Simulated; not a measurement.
# Simulated STM of Ta(110)-(2x1)-Si surface alloy, part 3 of 4

What would an STM show on Ta(110)-(2x1)-Si surface alloy at several biases?

Plane-wave DFT, PBE, built-in PAW (the session's first sound run).

So far, work function, upper face (eV): step 2 (relaxing the slab) 4.17; step 3 (band densities for the images) 4.18.

## (4) Another functional: hamiltonian.xc = "rpbe"

This step: plane-wave DFT, RPBE, built-in PAW; Tersoff-Hamann images, but for the change named below.

The geometry is kept and the functional is RPBE; other changes against the main runs: but for the change named below files.

The input, input.yaml:

```yaml
crystal:
  lattice:
    - [5.7330881731, 0.0, 0.0]
    - [0.9555146955, 2.7026036829, 0.0]
    - [0.0, 0.0, 24.3215703372]
  atoms:
    - { symbol: Ta, position: [0.0, 0.0, 0.3494840128] }
    - { symbol: Ta, position: [0.5, 0.0, 0.3494840128] }
    - { symbol: Ta, position: [0.25, 0.5, 0.4457164277] }
    - { symbol: Ta, position: [0.75, 0.5, 0.4457164277] }
    - { symbol: Ta, position: [0.0028350983, -0.0132072013, 0.5417076668] }
    - { symbol: Ta, position: [0.4971649017, 0.0132072013, 0.5417076668] }
    - { symbol: Ta, position: [0.25, 0.5, 0.6336501017] }
    - { symbol: Si, position: [0.75, 0.5, 0.6282431048] }
kpoints:
  mp_grid: { grid: [12, 22, 1] }
hamiltonian:
  xc: rpbe
scf:
  occupations: { method: fermi_dirac, width: 0.05 }
  convergence: { dr2_threshold: 1.0e-09 }
  n_extra_bands: 18
efield:
  axis: 3
  dipole_correction: true
  ramp_position: 0.97
  ramp_width: 0.06
output:
  band_densities: [{ e_range: [-0.4, 0] }, { e_range: [0, 0.4] }]
  write_potential: true
  write_density: true
  volumetric_format: npy
```

The run is started by

```sh
> dft run input.yaml --threads 4 --pin off --max-ram 6144MiB --backend cpu --events-out ev --progress --plain --runs-dir out
```

Numbers of over 12 decimals in the logs are rounded to 6 here.

What it wrote:

```text
[...]
Crystal: 8 atoms, lattice volume = 376.845 Å³
Basis set: ecut = 420 eV, 7369 PW (Γ)
Bands: 66, of which v1, the nominal top of the filled ones, is band 48 counted from 1 (47 counted from 0)
Symmetry: 2 space group operations
[...]
k-points: 134 of 264
[...]
SCF iter   1: F=—  HF=-70249.242605 eV  |F-HF|=—  |Δ(HF+E_count)|=         —  Δρ=6.36e-3  dr2=2.75e0  ethr=1.77e-3  p=-0.008 e·Å  D=-3.84e-3 V/Å  ΔV_dip=0.09 eV  dr2_dipole=5.27e-1  V_vac-E_F(+/−)=4.85/4.76 eV  ⟨swp⟩=8.5  Hψ=41999  notcnv=0  defer=521
[...]
SCF iter  10: F=-70249.137889 eV  HF=-70249.137889 eV  |F-HF|=1.46e-10  |Δ(HF+E_count)|=   6.32e-9  Δρ=2.56e-7  dr2=6.03e-10  ethr=1.05e-12  p=0.053 e·Å  D=2.56e-2 V/Å  ΔV_dip=-0.62 eV  dr2_dipole=6.33e-15  V_vac-E_F(+/−)=4.05/4.67 eV  ⟨swp⟩=15.8  Hψ=37599  notcnv=0
SCF 1 converged in 10 iterations: F = -70249.137889 eV  dr2 = 6.03e-10
[...]
SCF converged after 10 iterations
Free energy (F): -70249.137889 eV
[...]
Internal energy: -70249.064605 eV  (E = F + TS)
E sigma→0 (E₀):  -70249.101247 eV
Entropy (-TS):   -0.073283 eV (-9.160 meV/atom)
Fermi energy:    4.115111 eV
Dipole field:    D = 0.025583 V/Å  (p = 0.053279 e·Å, saw-weighted, corrected)
Work function:   Φ+ = 4.0500 eV   Φ− = 4.6722 eV
[...]
--- Band table (eV; the first three rows and the last of 134) ---
  k-point 0: bands = [... 44 lower, 3.7451, 3.9906, 4.2910, 4.2976, 4.4826, 4.7961, 5.1120, 5.4416, ... 14 higher]
  k-point 1: bands = [... 44 lower, 3.7431, 3.9328, 4.2115, 4.2943, 4.5068, 4.7293, 5.0025, 5.4058, ... 14 higher]
  k-point 2: bands = [... 44 lower, 3.7434, 3.8201, 4.0158, 4.2652, 4.4858, 4.6139, 4.7502, 5.1483, ... 14 higher]
  k-point 133: bands = [... 44 lower, 3.4338, 3.7465, 4.1604, 4.2898, 4.4443, 4.5805, 5.4262, 5.6309, ... 14 higher]
--- Band densities, each state counted as filled ---
  window                                       electrons  max residual (eV)  cut levels
  e_range: [-0.4, 0]                            4.242424             6.7e-6           0
  e_range: [0, 0.4]                             3.196970             9.4e-5           0
```

It took 2 min on 4 threads of Arm Neoverse V1, shared host; peak memory 3.3 GiB; 7.9 min of CPU time.

Numbers from this step:

```
energy at zero smearing        : -70249.1012 eV
work function, upper face      : 4.050 eV
work function, lower face      : 4.672 eV
dipole along the normal        : 0.05328 e·Å
decay constant at -0.4 V       : 1.144 Å⁻¹
decay constant at +0.4 V       : 1.065 Å⁻¹
step between the vacuum levels : -0.6222 eV
```

Tip height over the top atom over a1 and a2. Constant current at the density 6.506e-04 e/Å^3, sample bias -0.4 V.

Ten even steps from '_' (1.88 Å) to '@' (2.76 Å):
```
**##%%@@@@@@@@@@%%##**==--..______..::==
**##%%@@@@@@@@@@%%##**++--::..____..--==
**##%%@@@@@@@@@@%%##**++--::::....::--==
**##%%@@@@@@@@@@%%##**++==--::::::::--==
**##%%@@@@@@@@@@%%##**++==------------++
**##%%@@@@@@@@@@%%##**++====--------==++
**##%%%%@@@@@@@@%%##**++++============++
**##%%%%@@@@@@%%%%##**++++============++
**##%%%%@@@@@@%%%%##**++++==========++++
**##%%%%@@@@@@%%%%##**++++==========++++
**##%%%%@@@@@@%%%%##**++++==========++++
**##%%%%@@@@@@%%%%##**++============++++
**##%%@@@@@@@@%%%%##**++============++++
**##%%@@@@@@@@@@%%##**++==--------====++
**##%%@@@@@@@@@@%%##**++------------==++
**##%%@@@@@@@@@@%%##**==--::::::::--==++
**##%%@@@@@@@@@@%%##**==--::....::::--++
**##%%@@@@@@@@@@%%##**==--..____..::--++
**##%%@@@@@@@@@@%%##**==::..______..--==
**##%%@@@@@@@@@@%%##**==::..______..::==
```
Columns: a1 from 0 to 0.95; rows upwards: a2 from 0 to 0.95.

Tip height over the top atom over a1 and a2. Constant current at the density 5.322e-04 e/Å^3, sample bias +0.4 V.

Ten even steps from '0' (1.85 Å) to '9' (2.84 Å):
```
56899999875310000013
56899999875310000123
56789999875310011223
56789999876421112234
56789999876431122334
56789999876532222344
66788998876543223345
67788998876543333345
67788888876543333345
67888888876543333345
67888888776543333345
67889988776543333345
67889988766543322345
67899998765443222235
67899998765433221134
67899998765432211124
57899998765322110013
57899999865321000013
57899999865310000013
56899999865310000013
```
Columns: a1 from 0 to 0.95; rows upwards: a2 from 0 to 0.95.

The work function comes to 4.05 eV, -0.13 eV from the first level.

## (5) Another functional: hamiltonian.xc = "r2scan"

This step: plane-wave DFT, r2SCAN, built-in PAW; Tersoff-Hamann images, but for the change named below.

The geometry is kept and the functional is r2SCAN; other changes against the main runs: but for the change named below files and cutoff 420 → 500.

input.yaml: that of step 4 with these lines changed.

```diff
@@ -17,3 +17,3 @@
 hamiltonian:
-  xc: rpbe
+  xc: r2scan
 scf:
```

What it wrote:

```text
[...]
Crystal: 8 atoms, lattice volume = 376.845 Å³
Basis set: ecut = 500 eV, 9579 PW (Γ), exchange–correlation on 180×96×720 points (64 copies of the dense FFT grid, shifted against one another)
Bands: 66, of which v1, the nominal top of the filled ones, is band 48 counted from 1 (47 counted from 0)
Symmetry: 2 space group operations
[...]
k-points: 134 of 264
[...]
SCF iter   1: F=—  HF=-70245.310532 eV  |F-HF|=—  |Δ(HF+E_count)|=         —  Δρ=8.15e-3  dr2=4.03e0  dr2_τ=1.48e-1  ethr=1.77e-3  p=-0.008 e·Å  D=-3.84e-3 V/Å  ΔV_dip=0.09 eV  dr2_dipole=7.06e-1  V_vac-E_F(+/−)=5.09/4.99 eV  ⟨swp⟩=9.0  Hψ=42928  notcnv=0  defer=577
[...]
SCF iter  11: F=-70245.272121 eV  HF=-70245.272121 eV  |F-HF|=1.60e-10  |Δ(HF+E_count)|=  8.29e-10  Δρ=1.42e-7  dr2=1.29e-10  dr2_τ=6.33e-12  ethr=1.00e-12  p=0.062 e·Å  D=2.97e-2 V/Å  ΔV_dip=-0.72 eV  dr2_dipole=1.03e-13  V_vac-E_F(+/−)=4.18/4.90 eV  ⟨swp⟩=1.8  Hψ=23565  notcnv=0
SCF 1 converged in 11 iterations: F = -70245.272121 eV  dr2 = 1.29e-10
[...]
SCF converged after 11 iterations
an eigenvalue changed by more than its tolerance at an iteration that met the thresholds in force, so the SCF went on 1 time: the last check found none over its tolerance
Free energy (F): -70245.272121 eV
[...]
Internal energy: -70245.203480 eV  (E = F + TS)
E sigma→0 (E₀):  -70245.237800 eV
Entropy (-TS):   -0.068640 eV (-8.580 meV/atom)
Fermi energy:    3.923241 eV
Dipole field:    D = 0.029748 V/Å  (p = 0.061953 e·Å, saw-weighted, corrected)
Work function:   Φ+ = 4.1767 eV   Φ− = 4.9003 eV
[...]
--- Band table (eV; the first three rows and the last of 134) ---
  k-point 0: bands = [... 44 lower, 3.5699, 3.7706, 4.0543, 4.1650, 4.3445, 4.5635, 4.9290, 5.3612, ... 14 higher]
  k-point 1: bands = [... 44 lower, 3.5626, 3.7095, 3.9792, 4.1612, 4.3595, 4.5023, 4.8159, 5.2684, ... 14 higher]
  k-point 2: bands = [... 44 lower, 3.5340, 3.6005, 3.7928, 4.1269, 4.2673, 4.4350, 4.5675, 5.0108, ... 14 higher]
  k-point 133: bands = [... 44 lower, 3.1682, 3.5391, 3.9631, 4.1179, 4.3147, 4.4389, 5.3663, 5.5660, ... 14 higher]
--- Band densities, each state counted as filled ---
  window                                       electrons  max residual (eV)  cut levels
  e_range: [-0.4, 0]                            3.984848             2.6e-6           0
  e_range: [0, 0.4]                             2.886364             1.0e-5           0
```

The job ended after 4.5 min (4 threads; peak memory 4.7 GiB; 18 min of CPU time).

Numbers from this step:

```yaml
energy_at_zero_smearing: -70245.2378 eV
work_function_upper_face: 4.177 eV
work_function_lower_face: 4.900 eV
dipole_along_the_normal: 0.06195 e·Å
decay_constant_at_minus_0p4_v: 1.206 Å⁻¹
decay_constant_at_plus_0p4_v: 1.180 Å⁻¹
step_between_the_vacuum_levels: -0.7235 eV
```

Tip height over the top atom over a1 and a2. Constant current at the density 6.091e-04 e/Å^3, sample bias -0.4 V.

Values in Å, 12 rows by 16 columns, each cell a mean:
```
2.47 2.60 2.69 2.74 2.76 2.73 2.67 2.55 2.42 2.22 2.06 1.95 1.93 2.00 2.17 2.34
2.46 2.58 2.68 2.73 2.75 2.72 2.67 2.56 2.44 2.27 2.14 2.05 2.03 2.07 2.19 2.34
2.46 2.57 2.66 2.71 2.73 2.71 2.66 2.56 2.45 2.31 2.22 2.16 2.13 2.15 2.24 2.36
2.47 2.56 2.64 2.69 2.70 2.69 2.64 2.56 2.46 2.35 2.28 2.24 2.22 2.23 2.29 2.38
2.48 2.56 2.63 2.67 2.68 2.67 2.63 2.55 2.46 2.37 2.31 2.28 2.28 2.28 2.33 2.40
2.49 2.57 2.63 2.66 2.67 2.65 2.61 2.53 2.45 2.37 2.32 2.30 2.30 2.31 2.35 2.42
2.50 2.58 2.64 2.67 2.67 2.65 2.61 2.52 2.44 2.35 2.31 2.29 2.30 2.31 2.36 2.43
2.51 2.59 2.66 2.69 2.69 2.66 2.61 2.52 2.42 2.32 2.27 2.25 2.26 2.29 2.35 2.44
2.52 2.61 2.68 2.71 2.71 2.68 2.62 2.51 2.40 2.27 2.20 2.18 2.20 2.24 2.32 2.43
2.51 2.61 2.70 2.73 2.73 2.70 2.63 2.52 2.39 2.23 2.12 2.08 2.10 2.16 2.28 2.41
2.50 2.62 2.70 2.75 2.75 2.72 2.65 2.53 2.39 2.19 2.05 1.98 1.99 2.07 2.22 2.38
2.49 2.61 2.70 2.75 2.76 2.73 2.66 2.54 2.40 2.19 2.02 1.91 1.91 2.00 2.18 2.36
```
Columns: a1 from 0 to 0.978; rows upwards: a2 from 0 to 0.958.

Tip height over the top atom over a1 and a2. Constant current at the density 3.993e-04 e/Å^3, sample bias +0.4 V.

Ten even steps from '0' (1.91 Å) to '9' (2.83 Å):
```
46789999987531000000023
46789999987531000001123
46789999987542000111224
46789999987642111122234
56788999987643211222334
56778999987653222223344
56778899887654322333345
56778888887654333333445
56778888887654433334455
66778888887655433334455
66778888877655443344455
67778888877655444344456
67788888777655444334456
67788888776655443334456
67888888776654443333456
67888888776554433333345
67889998776544333222345
67889998876543332222245
67899998876543322211235
57899999876533221111134
57899999876532111100124
56899999876532110000024
56899999986531000000024
46789999986531000000013
```
Columns: a1 from 0 to 0.978; rows upwards: a2 from 0 to 0.958.

The work function comes to 4.18 eV, -0.00 eV from the first level.

## (6) The same run with other settings

This step: plane-wave DFT, PBE, built-in PAW; Tersoff-Hamann images.

A run with a changed input: it repeats the earlier run that gave the images with kpoints.mp_grid.grid from [12, 22, 1] to [3, 6, 1]; its output block differs too.

input.yaml: that of step 5 with these lines changed.

```diff
@@ -15,5 +15,5 @@
 kpoints:
-  mp_grid: { grid: [12, 22, 1] }
+  mp_grid: { grid: [3, 6, 1] }
 hamiltonian:
-  xc: r2scan
+  xc: pbe
 scf:
```

What it wrote:

```text
[...]
Crystal: 8 atoms, lattice volume = 376.845 Å³
Basis set: ecut = 420 eV, 7369 PW (Γ)
Bands: 66, of which v1, the nominal top of the filled ones, is band 48 counted from 1 (47 counted from 0)
Symmetry: 2 space group operations
[...]
k-points: 10 of 18
[...]
SCF iter   1: F=—  HF=-70157.936859 eV  |F-HF|=—  |Δ(HF+E_count)|=         —  Δρ=6.34e-3  dr2=2.76e0  ethr=1.77e-3  p=-0.008 e·Å  D=-3.84e-3 V/Å  ΔV_dip=0.09 eV  dr2_dipole=4.87e-1  V_vac-E_F(+/−)=4.99/4.89 eV  ⟨swp⟩=8.7  Hψ=3121  notcnv=0  defer=35
[...]
SCF iter  12: F=-70157.830651 eV  HF=-70157.830651 eV  |F-HF|=7.28e-11  |Δ(HF+E_count)|=   1.78e-9  Δρ=1.31e-7  dr2=2.05e-10  ethr=1.05e-12  p=0.056 e·Å  D=2.67e-2 V/Å  ΔV_dip=-0.65 eV  dr2_dipole=5.31e-13  V_vac-E_F(+/−)=4.17/4.82 eV  ⟨swp⟩=2.5  Hψ=1102  notcnv=0
SCF 1 converged in 12 iterations: F = -70157.830651 eV  dr2 = 2.05e-10
[...]
SCF converged after 12 iterations
Free energy (F): -70157.830651 eV
[...]
Internal energy: -70157.724425 eV  (E = F + TS)
E sigma→0 (E₀):  -70157.777538 eV
Entropy (-TS):   -0.106226 eV (-13.278 meV/atom)
Fermi energy:    3.983602 eV
Dipole field:    D = 0.026703 V/Å  (p = 0.055611 e·Å, saw-weighted, corrected)
Work function:   Φ+ = 4.1748 eV   Φ− = 4.8242 eV
[...]
--- Band table (eV; the first three rows and the last of 10) ---
  k-point 0: bands = [... 44 lower, 3.6240, 3.8741, 4.1930, 4.2024, 4.3741, 4.7134, 5.0143, 5.3320, ... 14 higher]
  k-point 1: bands = [... 44 lower, 3.5283, 3.5402, 3.7351, 3.9440, 3.9769, 4.1467, 4.3680, 4.9725, ... 14 higher]
  k-point 2: bands = [... 44 lower, 3.2604, 3.5813, 3.9168, 3.9529, 4.4227, 4.5795, 4.9578, 5.5572, ... 14 higher]
  k-point 9: bands = [... 44 lower, 3.3053, 3.4663, 3.6402, 3.7628, 3.8960, 4.1212, 4.6272, 5.0122, ... 14 higher]
--- Band densities, each state counted as filled ---
  window                                       electrons  max residual (eV)  cut levels
  e_range: [-0.4, 0]                            5.222222             5.5e-6           0
  e_range: [0, 0.4]                             3.000000             8.4e-5           0
```

It took 9.8 s on 4 threads; peak memory 0.9 GiB; 38 s of CPU time.

| quantity | this run | earlier run | difference |
| --- | --- | --- | --- |
| work function, upper face (eV) | 4.175 | 4.179 | -0.0038 |
| work function, lower face (eV) | 4.824 | 4.790 | 0.034 |
| dipole along the normal (e·Å) | 0.05561 | 0.05236 | 0.0033 |
| decay constant at -0.4 V (Å⁻¹) | 1.162 | 1.170 | -0.0085 |
| corrugation at -0.4 V, setpoint from 2.5 Å (Å) | 0.7303 | 0.8565 | -0.13 |
| decay constant at +0.4 V (Å⁻¹) | 1.015 | 1.093 | -0.078 |

What moves beyond 0.01 in its unit (for the dipole 0.5 % and 5e-5 e·Å, for corrugations under 0.1 Å a tenth of their size): corrugation at -0.4 V, setpoint from 2.5 Å (-0.126 Å), dipole along the normal (+0.00325 e·Å), decay constant at +0.4 V (-0.0777 Å⁻¹) and work function, lower face (+0.0341 eV).

The change shows in the results, which are not taken further.

(Continued in part 4 of 4.)

[Logs are printed without paths, hosts, clocks, repeated set-up lines and the standing remarks that a program may print on its own settings, such as how far it seeks lower states.]

[Hosts, paths, dates, database ids (printed as entryN), source tags and the programs' standing remarks are cut or masked in the printed files.]
